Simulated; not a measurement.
# Ionisation potential and electron affinity of WSi2N4/WSi2N4 (MoSi2N4 type bilayer), part 2 of 2

Wanted: ionisation potential and electron affinity of WSi2N4/WSi2N4 (MoSi2N4 type bilayer) from density functionals and G0W0.

Density functionals and G0W0, plane waves, PAW, Coulomb interaction cut off across the vacuum. Known limits of the many-body steps: not at the basis limit; coarse mesh for a sheet; no spin-orbit coupling.

So far. Step 2 (PBEsol, 9×9×1 mesh): The gap is indirect, with the least direct gap 0.38 eV higher. Step 3 (HSE06, 9×9×1 mesh): The gap stands +0.61 eV against PBEsol.

## (4) G0W0@PBEsol, 284 bands, 9×9×1 mesh

Now the one-shot GW correction: screening in the RPA, then the self-energy of the levels asked for. This step takes PAW set soft_1 files.

This step: G0W0 on PBEsol, plane waves, PAW; PAW set soft_1.

input.yaml

```yaml
crystal:
  lattice:
    - [2.8834230409, 0.0, 0.0]
    - [-1.4417115205, 2.4971176033, 0.0]
    - [0.0, 0.0, 56.6]
  atoms:
    - { symbol: W, position: [0.0, 0.0, 0.4140451112] }
    - { symbol: "N", position: [0.3333333333, 0.6666666667, 0.435976302] }
    - { symbol: "N", position: [0.3333333333, 0.6666666667, 0.3920936218] }
    - { symbol: Si, position: [0.3333333333, 0.6666666667, 0.4666023862] }
    - { symbol: Si, position: [0.3333333333, 0.6666666667, 0.3614386527] }
    - { symbol: "N", position: [0.6666666667, 0.3333333333, 0.4754239278] }
    - { symbol: "N", position: [0.6666666667, 0.3333333333, 0.3524704008] }
    - { symbol: W, position: [0.6666666667, 0.3333333333, 0.5859537125] }
    - { symbol: "N", position: [0.0, 0.0, 0.6079062639] }
    - { symbol: "N", position: [0.0, 0.0, 0.5640249847] }
    - { symbol: Si, position: [0.0, 0.0, 0.6385613066] }
    - { symbol: Si, position: [0.0, 0.0, 0.5334027474] }
    - { symbol: "N", position: [0.3333333333, 0.6666666667, 0.6475295992] }
    - { symbol: "N", position: [0.3333333333, 0.6666666667, 0.5245443974] }
  periodic: [true, true, false]
kpoints:
  mp_grid: { grid: [9, 9, 1] }
hamiltonian:
  xc: pbesol
  pseudopotentials: { kind: paw, paw: { folder: soft_1 }, xc_functional: pbe }
scf:
  occupations: { method: fixed }
gw:
  n_empty_bands: 242
  ecut_chi: 41
  qp_bands: [v4, c4]
  qp_kpoints: band_edges
  screening: { model: contour_deformation }
```

On the command line:

```bash
> dft run input.yaml --threads 3 --pin off --max-ram 92160MiB --backend cuda --events-out ev --progress --plain --runs-dir out --devices 1 --max-vram 13GiB
```

Numbers of over 12 decimals in the logs are rounded to 6 here.

Output:

```text
GPUs: using 1 of 1 available (devices: 1).
[...]
GPU FFT provider: cuFFT
GPU libraries: cuBLAS 13.8.2, cuFFT 12.4.0, cuSOLVER 12.3.4
Crystal: 14 atoms, lattice volume = 407.534 Å³
Basis set: ecut = 420 eV, 7965 PW (Γ)
Bands: 56, of which v1, the nominal top of the filled ones, is band 42 counted from 1 (41 counted from 0)
Symmetry: 6 space group operations
[...]
k-points: 12 of 81 (time reversal used)
[...]
0    46     -2.1099   -15.1912    -3.4391   -19.9876  0.7829    -0.7190    -0.7526  root
[...]
11    43     -3.2033   -16.7197    -2.9517   -20.9064  0.7906    -1.9466    -1.9682  root
    11    44     -2.9844   -16.7128    -2.9468   -20.8991  0.7907    -1.7230    -1.7448  root
    11    45     -0.5422   -13.9859    -4.6134   -19.8738  0.7730     0.7777     0.7322  root
    11    46     -0.3111    -8.2723    -4.5194   -14.1387  0.7908     1.0757     1.0359  root
[key lines of the parts left out:]
SCF converged after 12 iterations
Free energy (F): -26044.121386 eV
Fermi energy:    -5.037349 eV
```

Run time: 99 s. Hardware: 1 × NVIDIA H100 80GB HBM3 (shared by 6 runs) with 3 threads of AMD EPYC 7R13 (Zen 3), shared host; peak memory 1.8 GiB; 2.7 min of CPU time.

Numbers from this step:

| Quantity | Value |
| --- | --- |
| bands summed | 284 |
| plane waves in the screening matrix | 281 |
| G0W0 gap on the mesh | 2.693 eV |
| k of the valence top | 0, 0, 0 |
| k of the conduction bottom | 0.3333, 0.3333, 0 |
| starting gap on the mesh | 1.834 eV |
| least direct G0W0 gap on the computed points | 3.031 eV |

The gap on the mesh goes from 1.83 eV to 2.69 eV, a correction of +0.86 eV. Between the two edge states, bare exchange in place of the xc potential would open the gap by 5.24 eV, and correlation takes back 4.38 eV.

## (5) G0W0@PBEsol, 643 bands, 9×9×1 mesh

Bands and screening cutoff are moved together, since each hides the error of the other.

Changes to input.yaml since step 4:

```diff
@@ -28,5 +28,6 @@
   occupations: { method: fixed }
+  convergence: { dr2_threshold: 1.0e-10 }
 gw:
-  n_empty_bands: 242
-  ecut_chi: 41
+  n_empty_bands: 601
+  ecut_chi: 75.0
   qp_bands: [v4, c4]
```

Output:

```text
GPUs: using 1 of 1 available (devices: 1).
[...]
GPU FFT provider: cuFFT
GPU libraries: cuBLAS 13.8.2, cuFFT 12.4.0, cuSOLVER 12.3.4
Crystal: 14 atoms, lattice volume = 407.534 Å³
Basis set: ecut = 420 eV, 7965 PW (Γ)
Bands: 56, of which v1, the nominal top of the filled ones, is band 42 counted from 1 (41 counted from 0)
Symmetry: 6 space group operations
[...]
k-points: 12 of 81 (time reversal used)
[...]
0    46     -2.1095   -15.1911    -3.7985   -19.9876  0.7750    -1.0959    -1.1117  root
[...]
11    43     -3.2027   -16.7197    -3.3244   -20.9064  0.7833    -2.3314    -2.3404  root
    11    44     -2.9840   -16.7128    -3.3228   -20.8991  0.7834    -2.1114    -2.1205  root
    11    45     -0.5417   -13.9858    -4.9318   -19.8736  0.7666     0.4365     0.4144  root
    11    46     -0.3105    -8.2723    -4.8237   -14.1387  0.7847     0.7522     0.7321  root
[key lines of the parts left out:]
SCF converged after 16 iterations
Free energy (F): -26044.121386 eV
Fermi energy:    -5.036912 eV
```

Run time: 3.8 min. Hardware: 1 × NVIDIA H100 80GB HBM3 (shared by 6 runs) with 3 threads; peak memory 3.2 GiB; 6.5 min of CPU time.

Numbers from this step:

```
bands summed                                 : 643
plane waves in the screening matrix          : 559
G0W0 gap on the mesh                         : 2.653 eV
k of the valence top                         : 0, 0, 0
k of the conduction bottom                   : 0.3333, 0.3333, 0
starting gap on the mesh                     : 1.834 eV
least direct G0W0 gap on the computed points : 3.017 eV
```

Against the run with 9×9×1 mesh, 242 empty bands, screening to 41 eV, PAW set soft_1 files, the gap moves by −0.04 eV.

## (6) Edges on one scale

Energies in eV below the vacuum level of the top face. Times are wall times on 1 × NVIDIA H100 80GB HBM3 (shared by 6 runs) with 3 threads of AMD EPYC 7R13 (Zen 3), shared host, good to a factor of about two.

| level | mesh | ionisation potential | electron affinity | difference | time |
| --- | --- | --- | --- | --- | --- |
| PBEsol | 9×9×1 | 4.93 | 3.09 | 1.83 | 13 s |
| HSE06 | 9×9×1 | 5.36 | 2.92 | 2.44 | 1.8 min |
| G0W0@PBEsol, 284 bands | 9×9×1 | 4.55 | 1.86 | 2.69 | 99 s |
| G0W0@PBEsol, 643 bands | 9×9×1 | 4.88 | 2.23 | 2.65 | 3.8 min |

## (7) Results

| Property | Result |
| --- | --- |
| PBEsol | IP 4.93 eV, EA 3.09 eV |
| HSE06 | IP 5.36 eV, EA 2.92 eV |
| G0W0@PBEsol, 643 bands (short of the band limit) | IP 4.88 eV, EA 2.23 eV |
| estimated G0W0 limit | IP 5.15 eV, EA 2.53 eV |
| known limits | not at the basis limit; coarse mesh for a sheet; no spin-orbit coupling |

What this shows: From 284 to 643 bands the ionisation potential grows by +0.33 eV while the gap changes by −0.04 eV. A line in one over the bands estimates limits of 5.15 eV and 2.53 eV. Against PBEsol, G0W0 at that limit moves the valence edge by −0.22 eV and the conduction edge by +0.57 eV. The sheet has a dipole: the vacuum levels of its two faces differ (by 0.22 eV in one of the runs), so the bottom face's values shift. Absolute G0W0 levels, the valence edge above all, usually converge more slowly with bands than the gap, and all values hold for this one mesh. The mesh in the plane is coarse for a sheet; gap and any exciton binding can still move on denser ones. The many-body steps are scalar-relativistic: spin-orbit coupling is not in them.

[Paths, hosts, dates, memory and timing lines, banners, echoed tables and standing remarks are left out of the program output.]

[Logs are printed without paths, hosts, clocks, repeated set-up lines and the standing remarks that a program may print on its own settings, such as how far it seeks lower states.]

[Runs of the session that timed out or met a known fault of the program may be left out.]

[Cells called generated may have been cut or substituted from an entry of the Crystallography Open Database or the Materials Project.]

[Hosts, paths, dates, database ids (printed as entryN), source tags and the programs' standing remarks are cut or masked in the printed files.]
